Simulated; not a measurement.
# Electroresistance of Re/BeO/Ir, part 5 of 6

Both polarities of the barrier in Re/BeO/Ir, relaxed and compared. The lower electrode is Re hcp(0001), the upper one Ir fcc(111); the barrier is BeO wurtzite(0001) (whole bilayers). In the first transport cell, after relaxation, the nearest pair of electrode and barrier is Re–O at 2.18 Å, along the normal, at the lower face and Ir–Be at 2.51 Å, along the normal, at the upper one. All share a net of side 2.77 Å, which strains the lower electrode by +0.0 %, the upper one by +1.2 % and the barrier by +2.2 %, against typed lattice constants near PBE's. The first steps treat the bulk electrodes alone.

PBE DFT, plane waves, PAW files (the session's first sound run).

So far. Step 6 (Conductance on a fine mesh, polarity O face on the …): G = 8.8e10 S/m² (1/G = 11.3 Ω µm²). The largest error estimate is 119 %, from the leads' potential steps. In the worse lead the potential repeats within 81 meV, which the program flags as too much for a lead, so G carries that doubt. By hand, Landauer's formula with T at one energy: G = (e²/h) ΣT / A = 3.874e-5 S × 1.3e-4 / 6.645 Å² = 7.8e10 S/m², with T summed over both spins.

**8. Transmission over a wide range of energy, polarity Be face on the lower electrode, gap between the electrodes 11.66 Å**

This step: PBE DFT, plane waves, PAW files; ballistic transmission by layer matching between semi-infinite leads.

System of this step: Re/BeO/Ir. The cell holds 27 atoms: 11 Re, 4 Be, 4 O and 8 Ir. Cell: a = 2.770 Å, b = 2.770 Å, c = 63.457 Å, α = 90.0°, β = 90.0°, γ = 120.0°. Regions: left electrode, 11 atoms (11 Re); barrier, 8 atoms (4 Be and 4 O); right electrode, 8 atoms (8 Ir). Vacuum lies along c.

A wide window again for the changed junction, to set beside the first polarity.

The input, input.yaml:

```yaml
crystal:
  lattice:
    - [2.77, 0.0, 0.0]
    - [-1.385, 2.3988903685, 0.0]
    - [0.0, 0.0, 63.4570447073]
  atoms:
    - { symbol: Re, position: [0.0, 0.0, 0.1103108415] }
    - { symbol: Re, position: [0.33333333, 0.66666667, 0.1456658322] }
    - { symbol: Re, position: [0.0, 0.0, 0.181020823] }
    - { symbol: Re, position: [0.33333333, 0.66666667, 0.2163758138] }
    - { symbol: Re, position: [0.0, 0.0, 0.2517308045] }
    - { symbol: Re, position: [0.33333333, 0.66666667, 0.2870857953] }
    - { symbol: Re, position: [0.0, 0.0, 0.322440786] }
    - { symbol: Re, position: [0.33333333, 0.66666667, 0.3577957768] }
    - { symbol: Re, position: [0.0, 0.0, 0.3931507676] }
    - { symbol: Re, position: [0.33333333, 0.66666667, 0.4285057583] }
    - { symbol: Re, position: [0.0, 0.0, 0.4618109316] }
    - { symbol: Be, position: [0.33333333, 0.66666667, 0.5002825607] }
    - { symbol: O, position: [0.66666667, 0.33333333, 0.5085908431] }
    - { symbol: Be, position: [0.66666667, 0.33333333, 0.5352195717] }
    - { symbol: O, position: [0.33333333, 0.66666667, 0.5430789473] }
    - { symbol: Be, position: [0.33333333, 0.66666667, 0.5695985642] }
    - { symbol: O, position: [0.66666667, 0.33333333, 0.5774864623] }
    - { symbol: Be, position: [0.66666667, 0.33333333, 0.6041936705] }
    - { symbol: O, position: [0.33333333, 0.66666667, 0.6113403445] }
    - { symbol: Ir, position: [0.33333333, 0.66666667, 0.6455128532] }
    - { symbol: Ir, position: [0.66666667, 0.33333333, 0.679560108] }
    - { symbol: Ir, position: [0.0, 0.0, 0.7145816164] }
    - { symbol: Ir, position: [0.33333333, 0.66666667, 0.7496031248] }
    - { symbol: Ir, position: [0.66666667, 0.33333333, 0.7846246332] }
    - { symbol: Ir, position: [0.0, 0.0, 0.8196461417] }
    - { symbol: Ir, position: [0.33333333, 0.66666667, 0.8546676501] }
    - { symbol: Ir, position: [0.66666667, 0.33333333, 0.8896891585] }
kpoints:
  mp_grid: { grid: [12, 12, 1] }
scf:
  occupations: { method: fermi_dirac, width: 0.1 }
  max_iter: 150
hamiltonian:
  xc: pbe
output:
  transmission:
    kmesh: [18, 18]
    e_range: [-2, 3]
    de: 0.1
    leads: [[4, 6], [23, 24]]
  dos: { projected: true, e_range: [-6, 5], de: 0.05 }
  write_potential: true
  write_density: true
  volumetric_format: npy
```

Launch:

```console
$ dft run input.yaml --threads 4 --pin off --max-ram 12288MiB --backend cpu --events-out ev --progress --plain --runs-dir out
```

Numbers of over 12 decimals in the logs are rounded to 6 here.

The log of the run:

```text
[...]
Crystal: 27 atoms, lattice volume = 421.667 Å³
Basis set: ecut = 420 eV, 8277 PW (Γ)
Bands: 200, of which v1, the nominal top of the filled ones, is band 167 counted from 1 (166 counted from 0)
Symmetry: 6 space group operations
[...]
k-points: 19 of 144 (time reversal used)
[...]
SCF iter   1: F=—  HF=-217680.443104 eV  |F-HF|=—  |Δ(HF+E_count)|=         —  Δρ=2.52e-2  dr2=7.59e2  ethr=1.77e-3  ⟨swp⟩=7.1  Hψ=15131  notcnv=0  defer=36
[...]
SCF iter   9: F=-217679.597915 eV  HF=-217679.597915 eV  |F-HF|=6.52e-8  |Δ(HF+E_count)|=   5.12e-8  Δρ=2.84e-6  dr2=9.89e-8  ethr=3.00e-11  ⟨swp⟩=9.8  Hψ=15711  notcnv=0
SCF 1 converged in 9 iterations: F = -217679.597915 eV  dr2 = 9.89e-8
[...]
transmission: 241 of 2405 steps passed
transmission: 481 of 2405 steps passed
[...]
transmission: 2405 of 2405 steps passed
[...]
SCF converged after 9 iterations
Free energy (F): -217679.597915 eV
[...]
Internal energy: -217679.035460 eV  (E = F + TS)
E sigma→0 (E₀):  -217679.316687 eV
Entropy (-TS):   -0.562455 eV (-20.832 meV/atom)
Fermi energy:    16.233045 eV
[...]
--- Band table (eV; the first three rows and the last of 19) ---
  k-point 0: bands = [... 163 lower, 15.1052, 15.1823, 15.1855, 15.1855, 15.2799, 15.2799, 15.3412, 15.3412, ... 29 higher]
  k-point 1: bands = [... 163 lower, 15.1489, 15.2107, 15.2144, 15.2279, 15.3157, 15.3828, 15.3991, 15.4530, ... 29 higher]
  k-point 2: bands = [... 163 lower, 15.2306, 15.2610, 15.3573, 15.4102, 15.4428, 15.5278, 15.5604, 15.6636, ... 29 higher]
  k-point 18: bands = [... 163 lower, 16.2960, 16.4604, 16.4841, 16.5110, 16.7116, 16.7459, 16.7588, 16.7639, ... 29 higher]
--- Transmission ---
  basis      : 61 plane waves across, 65 finite elements along
  points     : 37, standing for a mesh of 18 x 18
[...]
channels       : 1.314815e0 a spin
[...]
slowest decay  : 0.0112 /Å at (0.1111, 0.1111)
[...]
channels       : 1.524691e0 a spin
[...]
slowest decay  : 0.0686 /Å at (0.3889, 0.2222)
  junction   : crystal 0 to crystal 1, 17.79 to 47.98 Å
    transmission   : 5.064426e-5 a spin
[...]
```

Run time: 2.8 min. Hardware: 4 threads of Arm Neoverse V1, shared host; peak memory 3 GiB.

This step gave:

* free energy: -217679.5979 eV
* Fermi energy: 16.23 eV
* transmission at the Fermi level (a spin, zone mean): 5.06e-5
* channels of the lower lead: 1.315
* channels of the upper lead: 1.525
* potential step in the lower lead: 82.5 meV
* potential step in the upper lead: 9.6 meV

One spin. The transmission, zone mean by energy, zero at the Fermi level:

| energy (eV) | transmission, zone mean |
| --- | --- |
| -2.00 | 0.00225 |
| -1.90 | 7.3e-4 |
| -1.70 | 0.00148 |
| -1.60 | 0.00126 |
| -1.50 | 5.9e-4 |
| -1.30 | 2.5e-4 |
| -1.20 | 1.2e-4 |
| -1.10 | 1.4e-4 |
| -0.90 | 8.9e-5 |
| -0.80 | 1.5e-4 |
| -0.60 | 1.8e-4 |
| -0.50 | 4.0e-4 |
| -0.40 | 8.8e-5 |
| -0.20 | 8.6e-5 |
| -0.10 | 7.6e-5 |
| 0.00 | 5.1e-5 |
| 0.20 | 4.5e-4 |
| 0.30 | 8.1e-5 |
| 0.40 | 8.2e-5 |
| 0.60 | 2.6e-4 |
| 0.70 | 1.4e-4 |
| 0.80 | 1.1e-4 |
| 1.00 | 1.5e-4 |
| 1.10 | 3.4e-4 |
| 1.20 | 3.4e-4 |
| 1.40 | 1.3e-4 |
| 1.50 | 6.8e-5 |
| 1.60 | 8.1e-5 |
| 1.80 | 6.2e-5 |
| 1.90 | 6.0e-5 |
| 2.10 | 1.1e-4 |
| 2.20 | 8.2e-5 |
| 2.30 | 3.1e-5 |
| 2.50 | 2.0e-5 |
| 2.60 | 2.0e-5 |
| 2.70 | 2.1e-5 |
| 2.90 | 2.7e-5 |
| 3.00 | 2.0e-5 |

One spin. The open channels, zone mean by energy, zero at the Fermi level:

| energy (eV) | lower lead | upper lead |
| --- | --- | --- |
| -2.00 | 1.48 | 1.59 |
| -1.80 | 1.34 | 1.75 |
| -1.70 | 1.31 | 1.75 |
| -1.50 | 1.43 | 1.83 |
| -1.30 | 1.40 | 1.73 |
| -1.10 | 1.40 | 1.56 |
| -1.00 | 1.36 | 1.5 |
| -0.80 | 1.75 | 1.46 |
| -0.60 | 1.60 | 1.53 |
| -0.40 | 1.48 | 1.51 |
| -0.30 | 1.42 | 1.45 |
| -0.10 | 1.30 | 1.49 |
| 0.00 | 1.31 | 1.52 |
| 0.10 | 1.28 | 1.71 |
| 0.20 | 1.37 | 1.78 |
| 0.40 | 1.27 | 1.88 |
| 0.60 | 1.30 | 2.02 |
| 0.80 | 1.24 | 2.02 |
| 0.90 | 1.30 | 1.82 |
| 1.10 | 1.19 | 1.18 |
| 1.30 | 1.10 | 0.898 |
| 1.40 | 1.02 | 0.843 |
| 1.60 | 1.15 | 0.806 |
| 1.80 | 1.11 | 0.722 |
| 2.00 | 1.11 | 0.759 |
| 2.10 | 1.11 | 0.741 |
| 2.30 | 1.17 | 0.796 |
| 2.50 | 1.45 | 0.815 |
| 2.70 | 1.65 | 0.852 |
| 2.80 | 1.87 | 0.833 |
| 3.00 | 1.70 | 0.833 |

Transmission over k1 and k2. At 0.0000 eV from the Fermi level; zeros and values more than six decades under the largest are shown at that floor.

log10 of the mean of each cell. Values, 12 rows by 16 columns:
```
-3.5 -3.6 -4.7 -4.6 -5.0 -5.0 -4.5 -4.8 -3.5 -3.6 -4.3 -4.8 -5.3 -5.1 -4.9 -4.4
-4.3 -4.5 -5.1 -5.3 -5.2 -4.7 -4.9 -5.2 -5.8 -4.6 -4.3 -4.7 -5.3 -5.9 -5.9 -4.8
-5.0 -4.9 -5.2 -5.3 -5.2 -4.7 -4.6 -4.9 -6.1 -5.1 -5.0 -5.0 -5.2 -5.3 -5.6 -5.3
-4.6 -4.9 -4.9 -4.6 -4.8 -4.6 -5.1 -5.5 -4.5 -4.8 -4.6 -4.8 -5.0 -4.7 -4.8 -4.8
-3.7 -4.5 -5.0 -4.8 -4.9 -6.0 -4.5 -4.1 -5.4 -4.5 -5.1 -4.7 -5.1 -4.6 -4.2 -3.8
-3.1 -3.6 -5.5 -5.6 -5.4 -4.6 -4.4 -5.4 -5.4 -4.5 -4.9 -4.7 -5.6 -5.5 -5.4 -3.4
-3.5 -3.6 -4.5 -4.8 -5.1 -4.8 -5.4 -4.2 -5.4 -4.3 -4.3 -5.5 -4.8 -5.0 -5.0 -4.6
-4.3 -4.5 -4.4 -4.6 -5.1 -4.6 -4.6 -5.1 -4.5 -4.5 -5.0 -4.7 -4.7 -4.5 -5.0 -4.6
-5.0 -5.1 -5.4 -5.1 -5.1 -5.1 -5.1 -5.0 -5.9 -5.0 -4.9 -4.9 -5.2 -5.2 -5.2 -4.9
-4.6 -5.1 -5.8 -5.9 -5.1 -4.7 -4.5 -4.9 -6.1 -5.0 -4.6 -4.6 -5.3 -5.8 -5.0 -4.5
-3.7 -4.6 -5.2 -5.4 -5.5 -4.9 -4.2 -3.9 -3.9 -4.8 -4.8 -5.1 -5.0 -4.7 -5.1 -3.8
-3.1 -3.6 -4.3 -4.8 -5.0 -4.7 -4.2 -3.4 -3.1 -3.6 -4.2 -4.7 -5.0 -4.5 -4.2 -3.4
```
Columns: k1 (b1) from -0.5 to 0.444; rows upwards: k2 (b2) from -0.5 to 0.444.

Open channels of the lower lead over k1 and k2. At 0.0000 eV from the Fermi level.

Ten even steps from '_' (0.00) to '@' (3.00):
```
@@@@@@----------@@@@@@@@----------@@
--@@@@------------@@@@--------------
------------------------------------
------------****--------------------
------------@@__@@------------------
--------**@@--____--@@**------------
--------**____------____**--------@@
@@@@------@@__--____--__@@------@@@@
@@@@@@----------__--__----------@@@@
@@@@@@------@@__--____--__@@------@@
--@@--------**____------____**------
--------------**@@--____--@@**------
--------------------@@__@@----------
----------------------****----------
------------------------------------
----------------@@@@------------@@@@
@@@@----------@@@@@@@@----------@@@@
@@@@------------@@@@@@------------@@
```
Columns: k1 (b1) from -0.5 to 0.444; rows upwards: k2 (b2) from -0.5 to 0.444.

Open channels of the upper lead over k1 and k2. At 0.0000 eV from the Fermi level.

Ten even steps from '0' (0.00) to '9' (3.00):
```
663633363663333333
333963369333303303
369663336696333033
336666666666333333
333366666663333303
333366666666333333
366366666666636633
639666666666666936
663666666666666636
663966666666666693
333663666666666366
333333366666666333
330333336666666333
333333366666666663
333033369663336696
330330333396336933
633333336636333636
663333336663333336
```
Columns: k1 (b1) from -0.5 to 0.444; rows upwards: k2 (b2) from -0.5 to 0.444.

Projected DOS an atom over height of the atomic layer and energy from the Fermi level. Layers: Re Re Re Re Re Re Re Re Re Re Re Be O Be O Be O Be O Ir Ir Ir Ir Ir Ir Ir Ir; projections on atoms miss part of the total, and the computed bands can run out at the top of the range; a column is the mean of 2 neighbouring layers, the last of those left over.

Ten even steps from '0' (0.00 states/eV) to '9' (2.19 states/eV), each cell a mean:
```
01111100000000
12222100000000
45555100000000
44444100000001
44333100001111
42332100001111
42222100000101
32222200023333
32222200036675
33333200025456
44443100024446
56665200024446
75556400034446
65555300024546
55554300034446
22222100044449
55554100048888
44445201247664
34433113545554
43333134355544
44445232244443
34434132244455
```
Columns: height of the atomic layer (Å) from 8.12 to 56.5 (not evenly spaced); rows upwards: energy from the Fermi level (eV) from -6 to 5.

At the Fermi level the transmission is 5.1e-5, as a zone mean for one spin on this coarse mesh. At the Fermi level the layers of this cell's barrier hold from 2.7e-4 to 0.064 states an eV and atom. In the worse lead the potential repeats within 82 meV, which the program flags as too much for a lead, so G carries that doubt.

**9. Conductance, polarity Be face on the lower electrode, gap between the electrodes 11.66 Å**

The conductance of the changed junction, on the mesh and energies of the first conductance run.

Changes to input.yaml since step 8:

```diff
@@ -42,9 +42,5 @@
   transmission:
-    kmesh: [18, 18]
-    e_range: [-2, 3]
-    de: 0.1
+    kmesh: [36, 36]
+    e_range: [-0.26, 0.27]
+    de: 0.0375
     leads: [[4, 6], [23, 24]]
-  dos: { projected: true, e_range: [-6, 5], de: 0.05 }
-  write_potential: true
-  write_density: true
-  volumetric_format: npy
```

The log of the run:

```text
[...]
Crystal: 27 atoms, lattice volume = 421.667 Å³
Basis set: ecut = 420 eV, 8277 PW (Γ)
Bands: 200, of which v1, the nominal top of the filled ones, is band 167 counted from 1 (166 counted from 0)
Symmetry: 6 space group operations
[...]
k-points: 19 of 144 (time reversal used)
[...]
SCF iter   1: F=—  HF=-217680.443104 eV  |F-HF|=—  |Δ(HF+E_count)|=         —  Δρ=2.52e-2  dr2=7.59e2  ethr=1.77e-3  ⟨swp⟩=7.1  Hψ=15131  notcnv=0  defer=36
[...]
SCF iter   9: F=-217679.597915 eV  HF=-217679.597915 eV  |F-HF|=6.52e-8  |Δ(HF+E_count)|=   5.12e-8  Δρ=2.84e-6  dr2=9.89e-8  ethr=3.00e-11  ⟨swp⟩=9.8  Hψ=15711  notcnv=0
SCF 1 converged in 9 iterations: F = -217679.597915 eV  dr2 = 9.89e-8
[...]
transmission: 775 of 7747 steps passed
transmission: 1550 of 7747 steps passed
[...]
transmission: 7747 of 7747 steps passed
SCF converged after 9 iterations
Free energy (F): -217679.597915 eV
[...]
Internal energy: -217679.035460 eV  (E = F + TS)
E sigma→0 (E₀):  -217679.316687 eV
Entropy (-TS):   -0.562455 eV (-20.832 meV/atom)
Fermi energy:    16.233045 eV
[...]
--- Band table (eV; the first three rows and the last of 19) ---
  k-point 0: bands = [... 163 lower, 15.1052, 15.1823, 15.1855, 15.1855, 15.2799, 15.2799, 15.3412, 15.3412, ... 29 higher]
  k-point 1: bands = [... 163 lower, 15.1489, 15.2107, 15.2144, 15.2279, 15.3157, 15.3828, 15.3991, 15.4530, ... 29 higher]
  k-point 2: bands = [... 163 lower, 15.2306, 15.2610, 15.3573, 15.4102, 15.4428, 15.5278, 15.5604, 15.6636, ... 29 higher]
  k-point 18: bands = [... 163 lower, 16.2960, 16.4604, 16.4841, 16.5110, 16.7116, 16.7459, 16.7588, 16.7639, ... 29 higher]
--- Transmission ---
  basis      : 61 plane waves across, 61 finite elements along
  points     : 127, standing for a mesh of 36 x 36
[...]
filled         : 13.7 meV over the level at which it is neutral
    channels       : 1.319444e0 a spin
[...]
slowest decay  : 0.0065 /Å at (0.0833, 0.0000)
[...]
filled         : 9.5 meV under the level at which it is neutral
    channels       : 1.598765e0 a spin
[...]
slowest decay  : 0.0442 /Å at (0.4167, 0.1667)
  junction   : crystal 0 to crystal 1, 17.79 to 47.98 Å
    transmission   : 8.940696e-5 a spin
[...]
resistance     : 1.0201e1 Ω µm² beyond half of each lead's own
```

It took 5 min on 4 threads; peak memory 2.5 GiB; 14 min of CPU time.

Numbers from this step:

| Property | Result |
| --- | --- |
| transmission at the Fermi level (a spin, zone mean) | 8.94e-5 |
| channels of the lower lead | 1.319 |
| channels of the upper lead | 1.599 |
| junction conductance | 9.80e10 S/m² |
| error estimates by source, in the log's order | 1.1, 3.5, 31.5, 79.1, 2.9 % |
| resistance-area product beyond the leads | 10.20 Ω um² |

One spin. The transmission, zone mean by energy, zero at the Fermi level:

| energy (eV) | transmission, zone mean |
| --- | --- |
| -0.260 | 7.7e-5 |
| -0.223 | 7.1e-5 |
| -0.185 | 7.9e-5 |
| -0.147 | 7.5e-5 |
| -0.110 | 1.3e-4 |
| -0.072 | 8.9e-5 |
| -0.035 | 9.5e-5 |
| 0.003 | 8.9e-5 |
| 0.040 | 6.4e-5 |
| 0.077 | 6.6e-5 |
| 0.115 | 7.0e-5 |
| 0.152 | 1.1e-4 |
| 0.190 | 1.4e-4 |
| 0.228 | 7.3e-5 |
| 0.265 | 8.1e-5 |

One spin. Open channels, zone mean against energy, zero at the Fermi level:

| energy (eV) | lower lead | upper lead |
| --- | --- | --- |
| -0.260 | 1.35 | 1.52 |
| -0.223 | 1.36 | 1.53 |
| -0.185 | 1.35 | 1.55 |
| -0.147 | 1.35 | 1.54 |
| -0.110 | 1.29 | 1.56 |
| -0.072 | 1.29 | 1.59 |
| -0.035 | 1.30 | 1.59 |
| 0.003 | 1.32 | 1.60 |
| 0.040 | 1.30 | 1.59 |
| 0.077 | 1.35 | 1.58 |
| 0.115 | 1.26 | 1.62 |
| 0.152 | 1.29 | 1.64 |
| 0.190 | 1.31 | 1.68 |
| 0.228 | 1.30 | 1.71 |
| 0.265 | 1.30 | 1.71 |

Transmission over k1 and k2. At 0.0025 eV from the Fermi level; zeros and values more than six decades under the largest are shown at that floor.

log10 of the mean of each cell. Values, 12 rows by 16 columns:
```
-3.3 -3.7 -4.3 -4.7 -5.0 -4.8 -4.4 -3.8 -3.3 -3.8 -4.4 -4.7 -5.4 -4.8 -4.5 -3.9
-4.3 -4.3 -4.4 -5.1 -5.1 -4.8 -5.0 -4.5 -4.5 -4.3 -4.3 -4.7 -5.4 -6.0 -5.2 -4.5
-4.9 -4.8 -5.1 -5.8 -3.9 -3.4 -3.3 -4.8 -6.0 -5.0 -4.8 -4.9 -5.5 -5.6 -5.5 -5.3
-4.8 -5.0 -4.9 -3.3 -4.9 -4.5 -4.8 -4.5 -4.8 -3.6 -3.6 -5.0 -4.9 -4.6 -4.8 -4.6
-4.3 -4.6 -5.0 -3.3 -4.7 -4.4 -4.2 -4.1 -4.3 -4.5 -4.6 -3.3 -5.0 -4.4 -4.3 -4.3
-3.2 -4.0 -4.8 -5.5 -4.9 -4.3 -4.2 -3.4 -3.6 -4.3 -4.3 -4.9 -5.7 -4.6 -4.2 -3.2
-3.3 -3.8 -4.2 -5.2 -4.8 -4.3 -4.3 -3.7 -3.6 -3.8 -4.2 -4.5 -4.4 -5.1 -4.3 -3.9
-4.3 -4.5 -4.3 -4.7 -3.9 -3.4 -4.7 -4.4 -4.2 -4.2 -4.4 -4.5 -3.9 -3.4 -5.0 -4.5
-4.9 -4.9 -4.8 -5.0 -5.0 -5.1 -3.3 -4.8 -4.9 -4.6 -4.5 -4.9 -3.8 -3.5 -5.1 -4.9
-4.8 -5.4 -6.0 -6.0 -5.0 -4.7 -4.6 -5.2 -5.9 -3.6 -3.6 -3.3 -5.6 -5.6 -4.8 -4.6
-4.3 -4.8 -5.2 -5.9 -5.0 -4.6 -4.2 -4.1 -4.4 -4.6 -5.0 -5.1 -5.0 -4.5 -4.2 -4.2
-3.2 -4.1 -4.4 -5.0 -5.0 -4.5 -4.3 -3.3 -3.2 -4.0 -4.4 -4.9 -4.9 -4.4 -4.2 -3.2
```
Columns: k1 (b1) from -0.5 to 0.472; rows upwards: k2 (b2) from -0.5 to 0.472.

G = 9.8e10 S/m² (1/G = 10.2 Ω µm²), 1.1 times the step before of this kind, a change inside the error estimates. The largest error estimate is 79 %, from the leads' potential steps. In the worse lead the potential repeats within 82 meV, which the program flags as too much for a lead, so G carries that doubt.

**10. Electroresistance**

This step: Tunnel electroresistance (G_up - G_down) / G_down from the conductances of both polarities, PBE DFT, plane waves, PAW files.

No new run: the two polarities are divided.

This step gave:

| Property | Result |
| --- | --- |
| conductance, first polarity (S/m²) | 8.82e10 |
| conductance, second polarity (S/m²) | 9.80e10 |
| electroresistance | -10 % |

The two conductances carry error estimates of up to 119 % and 79 %, which the ratio inherits.

[end of part 5 of 6]

[Logs are printed without paths, hosts, clocks, repeated set-up lines and the standing remarks that a program may print on its own settings, such as how far it seeks lower states.]

[Hosts, paths, dates, database ids (printed as entryN), source tags and the programs' standing remarks are cut or masked in the printed files.]
